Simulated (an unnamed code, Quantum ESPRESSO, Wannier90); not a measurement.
# straight Ru chain, spacing 2.43 Å: Wannier functions and conductance, part 4 of 6

Wanted: localised orbitals and the quantum conductance of this wire: straight Ru chain, spacing 2.43 Å.

Quantum ESPRESSO 7.5 and Wannier90 3.1.0; plane-wave DFT, PBE, GBRV ultrasoft pseudopotentials; cross-check by the unnamed code with PAW datasets.

So far. Step 2 (SCF with pw.x): The run needed 21 iterations to bring the estimated error under 1e-07 Ry. Step 6 (Wannier functions and transport, with dis_win_max − E_F …): The outer window must hold at least num_wann states at every k: widen it, with enough bands computed to fill it.

## (9) Localisation, bands and conductance

Level of this step: maximally localised Wannier functions and ballistic conductance; plane-wave DFT, PBE, GBRV ultrasoft pseudopotentials (Wannier90).

After disentangling and localising, transport_mode = bulk builds principal layers from hoppings within dist_cutoff and counts open channels.

Contents of wan.win:

```
num_wann = 9
num_bands = 37
num_iter = 200
num_print_cycles = 20
conv_tol = 1e-8
conv_window = 5
guiding_centres = true
dis_num_iter = 1500
dis_conv_tol = 1e-8
dis_win_min = -13.5209
dis_win_max = 17.4791
dis_froz_max = -1.0209
search_shells = 120
fermi_energy = -2.5209

transport = true
transport_mode = bulk
one_dim_axis = z
dist_cutoff = 16.91
dist_cutoff_mode = one_dim
tran_win_min = -4.0
tran_win_max = 2.0
tran_energy_step = 0.02

bands_plot = true
bands_num_points = 96
begin kpoint_path
G 0.0 0.0 0.0 Z 0.0 0.0 0.5
end kpoint_path

begin projections
Ru:s;p;d
end projections

begin unit_cell_cart
ang
  8.0000000000 0.0000000000 0.0000000000
  0.0000000000 8.0000000000 0.0000000000
  0.0000000000 0.0000000000 2.4300000000
end unit_cell_cart

begin atoms_frac
  Ru 0.0000000000 0.0000000000 0.0000000000
end atoms_frac

mp_grid = 1 1 14
begin kpoints
  0.0 0.0 0.0000000000
  0.0 0.0 0.0714285714
  0.0 0.0 0.1428571429
  0.0 0.0 0.2142857143
  0.0 0.0 0.2857142857
  0.0 0.0 0.3571428571
  0.0 0.0 0.4285714286
  0.0 0.0 0.5000000000
  0.0 0.0 0.5714285714
  0.0 0.0 0.6428571429
  0.0 0.0 0.7142857143
  0.0 0.0 0.7857142857
  0.0 0.0 0.8571428571
  0.0 0.0 0.9285714286
end kpoints
```

Run with:

```console
OMP_NUM_THREADS=1 wannier90.x wan > wan.run.log
```

The log of the run:

```text
[banner, memory and clock lines left out]
+---------------------------------------------------+
             |                                                   |
             |                   WANNIER90                       |
             |                                                   |
             +---------------------------------------------------+
             |                                                   |
             |        Welcome to the Maximally-Localized         |
             |        Generalized Wannier Functions code         |
             |                             |
             |                                                   |
             |                                                   |
             |  Wannier90 Developer Group:                       |
             |    Giovanni Pizzi    (EPFL)                       |
             |    Valerio Vitale    (Cambridge)                  |
             |    David Vanderbilt  (Rutgers University)         |
             |    Nicola Marzari    (EPFL)                       |
             |    Ivo Souza         (Universidad del Pais Vasco) |
             |    Arash A. Mostofi  (Imperial College London)    |
             |    Jonathan R. Yates (University of Oxford)       |
             |                                                   |
             |  For the full list of Wannier90 3.x authors,      |
             |  please check the code documentation and the      |
             |  README on the GitHub page of the code            |
             |                                                   |
             |                                                   |
             |                                                   |
             |  [ref] "Wannier90 as a community code:            |
             |        new features and applications",            |
             |        165902 (2020).                             |
             |            |
             |                                                   |
             |  in any publications arising from the use of      |
             |                                                   |
             |  [ref] "Maximally Localized Generalised Wannier   |
             |         Functions for Composite Energy Bands"     |
             |         N. Marzari and D. Vanderbilt              |
             |         Phys. Rev. B 56 12847 (1997)              |
             |                                                   |
             |  [ref] "Maximally Localized Wannier Functions     |
             |         for Entangled Energy Bands"               |
             |         I. Souza, N. Marzari and D. Vanderbilt    |
             |         Phys. Rev. B 65 035109 (2001)             |
             |                                                   |
             |                                                   |
             | Copyright (c) 1996-2020                           |
             |        The Wannier90 Developer Group and          |
             |        individual contributors                    |
             |                                                   |
             |      Release: 3.1.0        5th March    2020      |
             |                                                   |
             | This program is free software; you can            |
             | redistribute it and/or modify it under the terms  |
             | of the GNU General Public License as published by |
             | the Free Software Foundation; either version 2 of |
             | the License, or (at your option) any later version|
             |                                                   |
             | This program is distributed in the hope that it   |
             | will be useful, but WITHOUT ANY WARRANTY; without |
             | even the implied warranty of MERCHANTABILITY or   |
             | FITNESS FOR A PARTICULAR PURPOSE. See the GNU     |
             | General Public License for more details.          |
             |                                                   |
             | You should have received a copy of the GNU General|
             | Public License along with this program; if not,   |
             | write to the Free Software Foundation, Inc.,      |
             | 675 Mass Ave, Cambridge, MA 02139, USA.           |
             |                                                   |
             +---------------------------------------------------+
             +---------------------------------------------------+

 ******************************************************************************
 * -> Using CODATA 2006 constant values                                       *
 *    (                      *
 * -> Using Bohr value from CODATA                                            *
 ******************************************************************************

 Running in serial (with parallel executable)

                                    ------
                                    SYSTEM
                                    ------

                              Lattice Vectors (Ang)
                    a_1     8.000000   0.000000   0.000000
                    a_2     0.000000   8.000000   0.000000
                    a_3     0.000000   0.000000   2.430000

                   Unit Cell Volume:     155.52000  (Ang^3)

                        Reciprocal-Space Vectors (Ang^-1)
                    b_1     0.785398   0.000000   0.000000
                    b_2     0.000000   0.785398   0.000000
                    b_3     0.000000   0.000000   2.585673

 *----------------------------------------------------------------------------*
 |   Site       Fractional Coordinate          Cartesian Coordinate (Ang)     |
 +----------------------------------------------------------------------------+
 | Ru   1   0.00000   0.00000   0.00000   |    0.00000   0.00000   0.00000    |
 *----------------------------------------------------------------------------*
                                ------------
                                K-POINT GRID
                                ------------

             Grid size =  1 x  1 x 14      Total points =   14

 *---------------------------------- MAIN ------------------------------------*
 |  Number of Wannier Functions               :                 9             |
 |  Number of Objective Wannier Functions     :                 9             |
 |  Number of input Bloch states              :                37             |
 |  Output verbosity (1=low, 5=high)          :                 1             |
[...]
Delta: O_D= -0.2307934E-01 O_OD= -0.1420163E+00 O_TOT= -0.1650957E+00 <-- DLTA
 Cycle:     40
[...]
Sum of centres and spreads ( -0.059781,  0.657389, -3.644383 )    12.19589076

     40    -0.905E-03     0.0741558878       12.1958907689       2.27  <-- CONV
        O_D=      0.0437770 O_OD=      2.4662171 O_TOT=     12.1958908 <-- SPRD
 Delta: O_D=  0.4690702E-03 O_OD= -0.1374560E-02 O_TOT= -0.9054897E-03 <-- DLTA
 Cycle:     60
[...]
Sum of centres and spreads ( -0.218317,  0.651234, -3.644406 )    12.04776915

     60    -0.125E-01     0.2735413434       12.0477691645       2.29  <-- CONV
        O_D=      0.0578674 O_OD=      2.3040050 O_TOT=     12.0477692 <-- SPRD
 Delta: O_D=  0.3785773E-02 O_OD= -0.1628339E-01 O_TOT= -0.1249762E-01 <-- DLTA
 Cycle:     80
[...]
Sum of centres and spreads ( -0.151322,  0.658528, -3.644370 )    11.92562897

     80    -0.338E-02     0.1745260304       11.9256289855       2.30  <-- CONV
        O_D=      0.0556781 O_OD=      2.1840542 O_TOT=     11.9256290 <-- SPRD
 Delta: O_D= -0.1059549E-02 O_OD= -0.2323792E-02 O_TOT= -0.3383341E-02 <-- DLTA
 Cycle:    100
[...]
Sum of centres and spreads ( -0.101201,  0.660294, -3.644357 )    11.86496323

    100    -0.425E-02     0.1736822852       11.8649632436       2.31  <-- CONV
        O_D=      0.0498089 O_OD=      2.1292577 O_TOT=     11.8649632 <-- SPRD
 Delta: O_D= -0.5834597E-04 O_OD= -0.4195429E-02 O_TOT= -0.4253775E-02 <-- DLTA

 Writing checkpoint file wan.chk... done

 Cycle:    120
[...]
Sum of centres and spreads ( -0.048586,  0.659649, -3.644401 )    11.79594636

    120    -0.305E-02     0.1324532421       11.7959463698       2.33  <-- CONV
        O_D=      0.0464976 O_OD=      2.0635521 O_TOT=     11.7959464 <-- SPRD
 Delta: O_D=  0.4708166E-03 O_OD= -0.3522756E-02 O_TOT= -0.3051939E-02 <-- DLTA
 Cycle:    140
[...]
Sum of centres and spreads ( -0.019110,  0.659230, -3.644390 )    11.75990850

    140    -0.127E-02     0.1022202005       11.7599085150       2.34  <-- CONV
        O_D=      0.0450800 O_OD=      2.0289319 O_TOT=     11.7599085 <-- SPRD
 Delta: O_D= -0.2164061E-03 O_OD= -0.1049912E-02 O_TOT= -0.1266318E-02 <-- DLTA
 Cycle:    160
[...]
Sum of centres and spreads ( -0.005008,  0.658352, -3.644395 )    11.74890567

    160    -0.360E-03     0.0533226241       11.7489056775       2.35  <-- CONV
        O_D=      0.0449695 O_OD=      2.0180395 O_TOT=     11.7489057 <-- SPRD
 Delta: O_D=  0.1672333E-04 O_OD= -0.3771863E-03 O_TOT= -0.3604630E-03 <-- DLTA
 Cycle:    180
[...]
Sum of centres and spreads (  0.001583,  0.657773, -3.644399 )    11.74590158

    180    -0.745E-04     0.0214842744       11.7459015871       2.36  <-- CONV
        O_D=      0.0450630 O_OD=      2.0149419 O_TOT=     11.7459016 <-- SPRD
 Delta: O_D=  0.2529377E-04 O_OD= -0.9978311E-04 O_TOT= -0.7448933E-04 <-- DLTA
 Cycle:    200
[...]
Sum of centres and spreads (  0.004245,  0.657438, -3.644400 )    11.74512621

    200    -0.247E-04     0.0140235354       11.7451262234       2.38  <-- CONV
        O_D=      0.0451255 O_OD=      2.0141041 O_TOT=     11.7451262 <-- SPRD
 Delta: O_D= -0.3815823E-05 O_OD= -0.2091422E-04 O_TOT= -0.2473004E-04 <-- DLTA

 Writing checkpoint file wan.chk... done

 Final State
[...]
WF centre and spread    2  (  0.018347,  0.216571, -3.644734 )     1.76989347
  WF centre and spread    3  ( -0.836286, -0.011667,  0.000071 )     1.50024400
  WF centre and spread    4  (  0.005979, -1.354499,  0.000283 )     1.67411394
  WF centre and spread    5  (  0.004816,  0.059074,  0.000695 )     0.85932513
  WF centre and spread    6  ( -0.003792,  0.000089,  0.000119 )     0.87107911
  WF centre and spread    7  (  0.000193, -0.036128, -0.000818 )     0.88309556
  WF centre and spread    8  (  0.808899, -0.015858, -0.000508 )     1.47740981
  WF centre and spread    9  ( -0.008505,  0.016247, -0.000002 )     0.90193643
  Sum of centres and spreads (  0.004245,  0.657438, -3.644400 )    11.74512621

         Spreads (Ang^2)       Omega I      =     9.685896684
        ================       Omega D      =     0.045125454
                               Omega OD     =     2.014104085
    Final Spread (Ang^2)       Omega Total  =    11.745126223

 Writing checkpoint file wan.chk... done

 *---------------------------------------------------------------------------*
 |                               PLOTTING                                    |
 *---------------------------------------------------------------------------*

 Translated centres
    translation centre in fractional coordinate:  0.000000  0.000000  0.000000
  WF centre     1  (  0.014594,  1.783607,  0.000494 )
  WF centre     2  (  0.018347,  0.216571, -1.214734 )
  WF centre     3  ( -0.836286, -0.011667,  0.000071 )
  WF centre     4  (  0.005979, -1.354499,  0.000283 )
  WF centre     5  (  0.004816,  0.059074,  0.000695 )
  WF centre     6  ( -0.003792,  0.000089,  0.000119 )
  WF centre     7  (  0.000193, -0.036128, -0.000818 )
  WF centre     8  (  0.808899, -0.015858, -0.000508 )
  WF centre     9  ( -0.008505,  0.016247, -0.000002 )

 Calculating interpolated band-structure

 *---------------------------------------------------------------------------*
 |                              TRANSPORT                                    |
 *---------------------------------------------------------------------------*

 Calculation of Quantum Conductance and DoS: bulk mode

 Maximum imaginary part of the real-space Hamiltonian:     0.055329

     Maximum real part of the real-space Hamiltonian at each lattice point
            Lattice point R           Max |H_ij(R)|
                  -8                     0.000000
                  -7                     0.001987
                  -6                     0.003601
                  -5                     0.005388
                  -4                     0.010379
                  -3                     0.068628
                  -2                     0.431170
                  -1                     2.117842
                   0                     4.163558
                   1                     2.117842
                   2                     0.431170
                   3                     0.068628
                   4                     0.010379
                   5                     0.005388
                   6                     0.003601
                   7                     0.001987
                   8                     0.000000

 Number of unit cells inside the principal layer:     7
 Number of Wannier Functions inside the principal layer:    63

 Calculating quantum conductance and density of states... done

 All done: wannier90 exiting
[key lines of the parts left out:]
|  Fermi energy (eV)                         :            -2.521             |
```

Read from the output:

```
lead channels at the Fermi level, one spin                                        : 6.000
total spread                                                                      : 11.75 Å²
gauge-invariant spread                                                            : 9.686 Å²
largest misfit to plane-wave levels between mesh points, inside the frozen window : 0.01037 eV
```

Per spin. Quantum conductance of the perfect wire, open channels against energy, zero at the Fermi level:

```
energy (eV)  quantum conductance of the perfect wire, open channels
     -4.000                                                       1
     -3.800                                                       1
     -3.600                                                       1
     -3.400                                                       1
     -3.200                                                       1
     -3.000                                                       1
     -2.800                                                       3
     -2.600                                                       3
     -2.400                                                       3
     -2.200                                                       3
     -2.000                                                       3
     -1.800                                                       3
     -1.600                                                       3
     -1.400                                                       3
     -1.200                                                       3
     -1.020                                                       3
     -0.800                                                    6.00
     -0.600                                                    5.95
     -0.400                                                       6
     -0.200                                                       6
      0.000                                                       6
      0.200                                                       4
      0.400                                                       4
      0.600                                                       4
      0.800                                                       4
      1.000                                                       4
      1.200                                                    3.00
      1.400                                                       3
      1.600                                                       1
      1.800                                                       1
      2.000                                                       1
```

Wannier functions:

```
no.      x (Å)     y (Å)     z (Å)  spread (Å²)
  1    0.01459     1.784   4.94e-4        1.808
  2    0.01835    0.2166    -3.645         1.77
  3    -0.8363  -0.01167   7.10e-5          1.5
  4   0.005979    -1.355   2.83e-4        1.674
  5   0.004816   0.05907   6.95e-4       0.8593
  6  -0.003792   8.90e-5   1.19e-4       0.8711
  7    1.93e-4  -0.03613  -8.18e-4       0.8831
  8     0.8089  -0.01586  -5.08e-4        1.477
  9  -0.008505   0.01625  -2.00e-6       0.9019
```

Electronic bands along the path, in eV, zero at the Fermi level; # counts the bands kept:

```
  point     #1     #2     #3     #4     #5    #6    #7    #8
      Γ  -4.42  -0.93  -0.93  -0.88   1.53  1.53  3.31  3.74
halfway  -1.30  -1.24  -1.24  -0.44  -0.43  0.42  6.37  6.91
      Z  -2.85  -2.85   0.12   0.12   1.17  6.30  9.57  9.66
```

The electronic bands as a text plot (rows in eV, shown from -4.4 to 8.0 only):

```
    7.7 |                                ******
    7.2 |                            *******
    6.7 |                         *******
    6.2 |                     *******                         ***
    5.7 |                  *** ***                         ***
    5.2 |              ********                          **
    4.6 |         *********                            **
    4.1 |    **********                               *
    3.6 |*********                                  **
    3.1 |**                                       **
    2.6 |                                       **
    2.0 |                                    ***
    1.5 |******                            **
    1.0 |      *****                    ***          ************
    0.5 |           ****           *****       ******
    0.0 |               ***********       ***********************
   -0.5 |       ***************************
   -1.1 |**************          *******
   -1.6 |                         *** *****
   -2.1 |                      ***         *******
   -2.6 |                   ***                   ***************
   -3.1 |               ****
   -3.6 |           ****
   -4.2 |***********
         Γ                                                      Z
```

Bands and channels are those of the Wannier model: bands that were not projected, and all outside the frozen window, are missing or only approximate.

Disentanglement stopped at its cap on iterations, so these spreads are not final.

At least 1 of the functions sits far from every atom, off the bonds: the outer window has let in states of the vacuum, so the basis is not the atomic one that was projected.

## (10) Neighbour list from wannier90 -pp, with dis_froz_max − E_F = 0.0

How much does a setting matter? One run is repeated with a change.

wan_w.win is the input of step 9 with these lines changed:

```diff
@@ -11,3 +11,3 @@
 dis_win_max = 17.4791
-dis_froz_max = -1.0209
+dis_froz_max = -2.5209
 search_shells = 120
```

Run with:

```console
OMP_NUM_THREADS=1 wannier90.x -pp wan_w > wan_w.pp.log
```

(Continued in part 5 of 6.)

[Logs are printed without paths, hosts, clocks, repeated set-up lines and the standing remarks that a program may print on its own settings, such as how far it seeks lower states.]

[Hosts, paths, dates, database ids (printed as entryN), source tags and the programs' standing remarks are cut or masked in the printed files.]

[Maps of the electrostatic potential energy from the unnamed code leave out the sawtooth potential of an applied field or a dipole correction, so their vacuum need not be flat; planar profiles and work functions include it.]
